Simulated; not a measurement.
# Metal on semiconductor: SiC/AlN/TiB2, part 3 of 5

Is SiC/AlN/TiB2 a contact for electrons or for holes? The semiconductor is SiC zinc blende(111), undoped, with its far face capped by hydrogen, and the metal is TiB2 AlB2(0001), with AlN zinc blende(111) between them (whole bilayers). After relaxation the nearest pair at the metal is B–Al at 2.63 Å, at a slant. The common net has a side of 3.097 Å, which strains the semiconductor by +0.0 %, the layer between by -0.5 % and the metal by +2.2 %, against typed lattice constants near PBE's. The first steps treat the bulk crystals alone.

PBE DFT, plane waves, PAW files (the session's first sound run).

So far. Step 4 (Relaxation): The largest force component on a free atom ends at 0.020 eV/Å. At one or more of this run's solves the program warned of density in the dipole ramp over its bound, where dipole, forces and levels can be off.

**5. T(E) from the semiconductor into the metal, atomic planes in the barrier 4, gap between the electrodes 7.09 Å**

This step: PBE DFT, plane waves, PAW files; ballistic transmission by layer matching between semi-infinite leads.

System of this step: SiC/AlN/TiB2. The cell holds 37 atoms: 7 C, 7 Si, 2 N, 2 Al, 12 B, 6 Ti and 1 H. Cell: a = 3.097 Å, b = 3.097 Å, c = 55.527 Å, α = 90.0°, β = 90.0°, γ = 120.0°. Regions: left electrode, 14 atoms (7 C and 7 Si); barrier, 4 atoms (2 N and 2 Al); right electrode, 18 atoms (12 B and 6 Ti). Vacuum lies along c.

The semiconductor is one lead and the metal the other. The lead's open channels mark its band edges against the Fermi level.

The input, input.yaml:

```yaml
crystal:
  lattice:
    - [3.097, 0.0, 0.0]
    - [-1.5485, 2.6820806755, 0.0]
    - [0.0, 0.0, 55.5274238038]
  atoms:
    - { symbol: C, position: [0.66666667, 0.33333333, 0.1458738664] }
    - { symbol: Si, position: [0.0, 0.0, 0.1572575988] }
    - { symbol: C, position: [0.0, 0.0, 0.1914130299] }
    - { symbol: Si, position: [0.33333333, 0.66666667, 0.2027967623] }
    - { symbol: C, position: [0.33333333, 0.66666667, 0.2369521934] }
    - { symbol: Si, position: [0.66666667, 0.33333333, 0.2483359258] }
    - { symbol: C, position: [0.66666667, 0.33333333, 0.2824913568] }
    - { symbol: Si, position: [0.0, 0.0, 0.2938750893] }
    - { symbol: C, position: [0.0, 0.0, 0.3280305203] }
    - { symbol: Si, position: [0.33333333, 0.66666667, 0.3394142528] }
    - { symbol: C, position: [0.33333333, 0.66666667, 0.3735696838] }
    - { symbol: Si, position: [0.66666667, 0.33333333, 0.3849534163] }
    - { symbol: C, position: [0.66666667, 0.33333333, 0.4193259775] }
    - { symbol: Si, position: [0.0, 0.0, 0.4301368966] }
    - { symbol: "N", position: [0.0, 0.0, 0.4625097197] }
    - { symbol: Al, position: [0.33333333, 0.66666667, 0.4751881928] }
    - { symbol: "N", position: [0.33333333, 0.66666667, 0.5085111493] }
    - { symbol: Al, position: [0.66666667, 0.33333333, 0.5224455103] }
    - { symbol: B, position: [0.0, 0.0, 0.5572964919] }
    - { symbol: B, position: [0.33333333, 0.66666667, 0.5582965811] }
    - { symbol: Ti, position: [0.66666667, 0.33333333, 0.5863780127] }
    - { symbol: B, position: [0.0, 0.0, 0.6151168074] }
    - { symbol: B, position: [0.33333333, 0.66666667, 0.6151168074] }
    - { symbol: Ti, position: [0.66666667, 0.33333333, 0.6438745138] }
    - { symbol: B, position: [0.0, 0.0, 0.6726322202] }
    - { symbol: B, position: [0.33333333, 0.66666667, 0.6726322202] }
    - { symbol: Ti, position: [0.66666667, 0.33333333, 0.7013899266] }
    - { symbol: B, position: [0.0, 0.0, 0.7301476329] }
    - { symbol: B, position: [0.33333333, 0.66666667, 0.7301476329] }
    - { symbol: Ti, position: [0.66666667, 0.33333333, 0.7589053393] }
    - { symbol: B, position: [0.0, 0.0, 0.7876630457] }
    - { symbol: B, position: [0.33333333, 0.66666667, 0.7876630457] }
    - { symbol: Ti, position: [0.66666667, 0.33333333, 0.8164207521] }
    - { symbol: B, position: [0.0, 0.0, 0.8451784585] }
    - { symbol: B, position: [0.33333333, 0.66666667, 0.8451784585] }
    - { symbol: Ti, position: [0.66666667, 0.33333333, 0.8739361649] }
    - { symbol: H, position: [0.66666667, 0.33333333, 0.1260638351] }
kpoints:
  mp_grid: { grid: [12, 12, 1] }
scf:
  occupations: { method: fermi_dirac, width: 0.1 }
  max_iter: 150
hamiltonian:
  xc: pbe
efield:
  axis: 3
  dipole_correction: true
output:
  transmission:
    kmesh: [18, 18]
    e_range: [-2.5, 2.5]
    de: 0.05
    leads: [[5, 7], [27, 30]]
  dos: { projected: true, e_range: [-6, 5], de: 0.05 }
  write_potential: true
  write_density: true
  volumetric_format: npy
  elf: true
```

Launch:

```bash
$ dft run input.yaml --threads 4 --pin off --max-ram 16384MiB --backend cpu --events-out ev --progress --plain --runs-dir out
```

Numbers of over 12 decimals in the logs are rounded to 6 here.

The log of the run:

```text
[...]
Crystal: 37 atoms, lattice volume = 461.233 Å³
Basis set: ecut = 420 eV, 8957 PW (Γ)
Bands: 128, of which v1, the nominal top of the filled ones, is band 91 counted from 1 (90 counted from 0)
Symmetry: 6 space group operations
[...]
k-points: 19 of 144 (time reversal used)
[...]
SCF iter   1: F=—  HF=-24958.749524 eV  |F-HF|=—  |Δ(HF+E_count)|=         —  Δρ=4.08e-3  dr2=8.66e-1  ethr=1.77e-3  p=-0.118 e·Å  D=-4.63e-2 V/Å  ΔV_dip=2.57 eV  dr2_dipole=1.72e-3  V_vac-E_F(+/−)=4.69/2.12 eV  ⟨swp⟩=11.9  Hψ=14784  notcnv=0  defer=59
[...]
SCF iter  12: F=-24958.689201 eV  HF=-24958.689201 eV  |F-HF|=1.56e-8  |Δ(HF+E_count)|=   3.02e-8  Δρ=2.10e-6  dr2=4.15e-8  ethr=5.52e-11  p=-0.085 e·Å  D=-3.32e-2 V/Å  ΔV_dip=1.84 eV  dr2_dipole=1.54e-8  V_vac-E_F(+/−)=4.57/2.75 eV  ⟨swp⟩=19.4  Hψ=9625  notcnv=0
[...]
SCF 1 converged in 12 iterations: F = -24958.689201 eV  dr2 = 4.15e-8
[...]
transmission: 146 of 1406 steps passed
transmission: 282 of 1406 steps passed
[...]
transmission: 1406 of 1406 steps passed
WARN: The output density's exchange-correlation potential varies sharply where the density is thin. Do not read a vacuum level from v_tot or v_xc, or from such a field of the output density. On a cell that repeats whose density bears no net charge and no dipole along the vacuum's axis use v_es (v_loc + v_h of the components); under efield.dipole_correction with no amplitude use v_es + v_field, which holds any externa [...]
SCF converged after 12 iterations
Free energy (F): -24958.689201 eV
[...]
Internal energy: -24958.524117 eV  (E = F + TS)
E sigma→0 (E₀):  -24958.606659 eV
Entropy (-TS):   -0.165084 eV (-4.462 meV/atom)
Fermi energy:    8.593961 eV
Dipole field:    D = -0.033299 V/Å  (p = -0.084877 e·Å, saw-weighted, corrected)
Work function:   Φ+ = 4.5749 eV (in doubt: plateau slope 1.3e-1 eV/Å)   Φ− = 2.7456 eV
[...]
Vacuum region:   at the solve's end the planar-averaged density reaches 1.12e-3 e/Å³ inside the ramp window [0.9320, 0.0680] (bound 1e-5 e/Å³)
[...]
--- Band table (eV; the first three rows and the last of 19) ---
  k-point 0: bands = [... 87 lower, 8.3515, 8.3754, 8.6156, 8.6156, 8.7589, 8.9986, 8.9986, 9.2583, ... 33 higher]
  k-point 1: bands = [... 87 lower, 8.4502, 8.6135, 8.7693, 8.8982, 8.9246, 8.9924, 9.1628, 9.3731, ... 33 higher]
  k-point 2: bands = [... 87 lower, 8.0476, 8.0745, 8.4079, 8.4218, 9.3098, 9.3407, 9.5017, 9.5112, ... 33 higher]
  k-point 18: bands = [... 87 lower, 6.8575, 7.3483, 7.8463, 8.6744, 8.6744, 10.1848, 10.2125, 10.2867, ... 33 higher]
--- Transmission ---
  basis      : 73 plane waves across, 38 finite elements along
  points     : 37, standing for a mesh of 18 x 18
  energies   : 101 from -2.500000 to 2.500000 eV about the Fermi level, 0.050000 eV apart; the leads are filled to 0.000000 eV, and channels, transmission and decay are at 0.000000 eV
  crystal 0  : C1Si1, at the sites [5, 7], period 2.5287 Å, over 15.17 Å; its Hamiltonian steps by up to 111.6 meV: too much for a lead, lay more layers or, if its atoms are ordered, name the step of that order
    offset         : up to 0.0000 Å between an atom of the period and one for which it stands
    channels       : 2.777778e-2 a spin
    conductance    : none, the energies end too early or step too widely for 300 K: set another output.transmission.e_range or a lower de, or, where they end at an eighth of basis.ecutwfc, a higher one
    slowest decay  : 0.0711 /Å at (0.4444, 0.0556)
  crystal 1  : Ti1B2, at the sites [27, 30], period 3.1937 Å, over 17.03 Å; its Hamiltonian steps by up to 21.9 meV
[...]
channels       : 2.685185e-1 a spin
[...]
slowest decay  : 0.0496 /Å at (0.2778, 0.2222)
  junction   : crystal 0 to crystal 1, 16.95 to 37.45 Å
    transmission   : 0.000000e0 a spin
[...]
```

The job ended after 2.7 min (4 threads of Arm Neoverse V1, shared host; peak memory 2.3 GiB; 11 min of CPU time).

This step gave:

```
free energy                                         : -24958.6892 eV
Fermi energy                                        : 8.594 eV
level to which the leads are filled                 : 0 eV from the Fermi level
transmission at the Fermi level (a spin, zone mean) : 0
channels of the lower lead                          : 0.02778
channels of the upper lead                          : 0.2685
potential step in the lower lead                    : 111.6 meV
potential step in the upper lead                    : 21.9 meV
```

One spin. Transmission, zone mean against energy, zero at the Fermi level:

| energy (eV) | transmission, zone mean |
| --- | --- |
| -2.400 | 0.0409 |
| -2.200 | 0.00805 |
| -2.000 | 0.00250 |
| -1.800 | 0.00140 |
| -1.600 | 5.4e-4 |
| -1.400 | 0 |
| -1.200 | 0 |
| -1.000 | 0 |
| -0.800 | 0 |
| -0.600 | 0 |
| -0.400 | 0 |
| -0.200 | 0 |
| 0.000 | 0 |
| 0.200 | 0 |
| 0.400 | 0 |
| 0.600 | 0.00283 |
| 0.800 | 0.0237 |
| 1.000 | 0.0717 |
| 1.050 | 0.0757 |
| 1.200 | 0.0518 |
| 1.400 | 0.0533 |
| 1.600 | 0.0396 |
| 1.800 | 0.0591 |
| 2.000 | 0.0869 |
| 2.200 | 0.120 |
| 2.400 | 0.207 |

One spin. Open channels, zone mean against energy, zero at the Fermi level:

| energy (eV) | lower lead | upper lead |
| --- | --- | --- |
| -2.50 | 0.972 | 0.938 |
| -2.35 | 0.75 | 0.864 |
| -2.25 | 0.657 | 0.790 |
| -2.10 | 0.472 | 0.781 |
| -1.95 | 0.398 | 0.651 |
| -1.80 | 0.287 | 0.744 |
| -1.70 | 0.157 | 0.781 |
| -1.55 | 0.0463 | 0.880 |
| -1.40 | 0 | 0.843 |
| -1.30 | 0 | 0.824 |
| -1.15 | 0 | 0.880 |
| -1.00 | 0 | 0.657 |
| -0.90 | 0 | 0.676 |
| -0.75 | 0 | 0.620 |
| -0.60 | 0 | 0.540 |
| -0.45 | 0 | 0.299 |
| -0.35 | 0 | 0.262 |
| -0.20 | 0 | 0.287 |
| -0.05 | 0.00926 | 0.157 |
| 0.00 | 0.0278 | 0.269 |
| 0.05 | 0.0278 | 0.25 |
| 0.20 | 0.0648 | 0.472 |
| 0.35 | 0.120 | 0.694 |
| 0.45 | 0.120 | 0.719 |
| 0.60 | 0.176 | 0.830 |
| 0.75 | 0.176 | 0.960 |
| 0.90 | 0.231 | 1.05 |
| 1.00 | 0.306 | 1.11 |
| 1.15 | 0.306 | 1.15 |
| 1.30 | 0.343 | 1.37 |
| 1.40 | 0.361 | 1.33 |
| 1.55 | 0.472 | 1.52 |
| 1.70 | 0.528 | 1.48 |
| 1.80 | 0.565 | 1.62 |
| 1.95 | 0.602 | 1.85 |
| 2.10 | 0.639 | 1.96 |
| 2.25 | 0.713 | 1.96 |
| 2.35 | 0.806 | 2.03 |
| 2.50 | 0.898 | 1.83 |

Projected DOS an atom over height of the atomic layer and energy from the Fermi level. Layers: H C Si C Si C Si C Si C Si C Si C Si N Al N Al B2 Ti B2 Ti B2 Ti B2 Ti B2 Ti B2 Ti; projections on atoms miss part of the total, and the computed bands can run out at the top of the range; a column is the mean of 2 neighbouring layers, the last of those left over.

Ten even steps from '0' (0.00 states/eV) to '9' (2.71 states/eV), each cell a mean:
```
0100000001111111
0101011001112211
0111111110111222
0011111111232234
0000001101555556
0000000000444545
0000000000223229
0000000000321228
0000000000111115
0000000000000007
0000000000000007
0000000000111013
0000000000111113
0000000001111112
0111100011111111
1121111020222221
1211121021122111
1212122111111110
1212212221111110
1111112221111110
1111111210111110
1111111210000000
```
Columns: height of the atomic layer (Å) from 7.55 to 48.5 (not evenly spaced); rows upwards: energy from the Fermi level (eV) from -6 to 5.

Electrostatic potential energy in the ca plane at fractional y = 0.333, with atoms of C and Si and Al and Ti and H within 0.2 Å of it. With pseudopotentials it is smooth inside the atoms' cores, unlike the true potential.

Ten even steps from '0' (-30 eV) to '9' (10 eV), each cell a mean:
```
88999998899986557999997434799986435799986335
59999999999965665899983000489973001589962001
39999999999856874799972000279962000489951000
69999999999965655899984101489973001589972002
88999988899987667999997545799987445899986446
77899877799999999998899989998899889988899889
66899876789999999998889999987899999987899999
77899877899999889998899888998899888988899888
```
Columns run along c (16.0 Å, from fractional 0.43 to 0.72 of the cell; values clipped at the 3rd and 97th percentile), rows up along a (3.1 Å). Atoms in or near the plane, at fractional coordinates: Al at (0.52, 0.67), Ti at (0.59, 0.67), Ti at (0.64, 0.67), Ti at (0.70, 0.67).

ELF in the ca plane at fractional y = 0.333, with atoms of C and Si and Al and Ti and H within 0.2 Å of it. It is the smooth field of the valence electrons, not physical close to the nuclei.

Ten even steps from '0' (0.02) to '9' (0.91), each cell a mean:
```
31135531136874467889721234411235631244553124
30001110024321598557730001100012100022110264
30000000012122699215630000000010000011000350
30001110024432588668730001100122200122221265
31245642136875456789721245421245642245554223
33579973346785212566423688731357763257888521
34689974356775101244224789832467762258999742
33578963246885213577523578731357763257887521
```
Columns run along c (16.0 Å, from fractional 0.30 to 0.59 of the cell), rows up along a (3.1 Å). Atoms in or near the plane, at fractional coordinates: Si at (0.38, 0.67), C at (0.42, 0.67), Al at (0.52, 0.67), Ti at (0.59, 0.67).

Valence density in the ca plane at fractional y = 0.333, with atoms of C and Si and Al and Ti and H within 0.2 Å of it. It is the smooth field of the valence electrons, not physical close to the nuclei.

Values in e/Å³, 5 rows by 16 columns, each cell a mean:
```
0.0 0.0 0.0 0.0 0.0 0.0 0.1 0.6 1.0 0.2 0.2 0.2 0.2 0.4 0.4 0.9
0.0 0.0 0.0 0.0 0.0 0.0 0.3 1.6 1.5 0.2 0.1 0.1 0.1 0.2 0.5 1.6
0.0 0.0 0.0 0.0 0.0 0.0 0.1 0.6 1.0 0.2 0.2 0.2 0.2 0.4 0.4 0.9
0.0 0.0 0.0 0.0 0.0 0.0 0.0 0.1 0.4 0.2 0.5 0.5 0.2 0.5 0.2 0.3
0.0 0.0 0.0 0.0 0.0 0.0 0.0 0.1 0.4 0.2 0.5 0.5 0.2 0.5 0.2 0.3
```
Columns run along c (16.0 Å, from fractional 0.00 to 0.29 of the cell), rows up along a (3.1 Å). Atoms in or near the plane, at fractional coordinates: C at (0.15, 0.67), Si at (0.25, 0.67), C at (0.28, 0.67), H at (0.13, 0.67).

The semiconductor's channels close between -1.55 and -0.15 eV. In the worse lead the potential repeats within 112 meV, which the program flags as too much for a lead, so a field runs through the lead, as a polar stacking gives, or the lead is short. At one or more of this run's solves the program warned of density in the dipole ramp over its bound, where dipole, forces and levels can be off.

[end of part 3 of 5]

[Logs are printed without paths, hosts, clocks, repeated set-up lines and the standing remarks that a program may print on its own settings, such as how far it seeks lower states.]

[Hosts, paths, dates, database ids (printed as entryN), source tags and the programs' standing remarks are cut or masked in the printed files.]
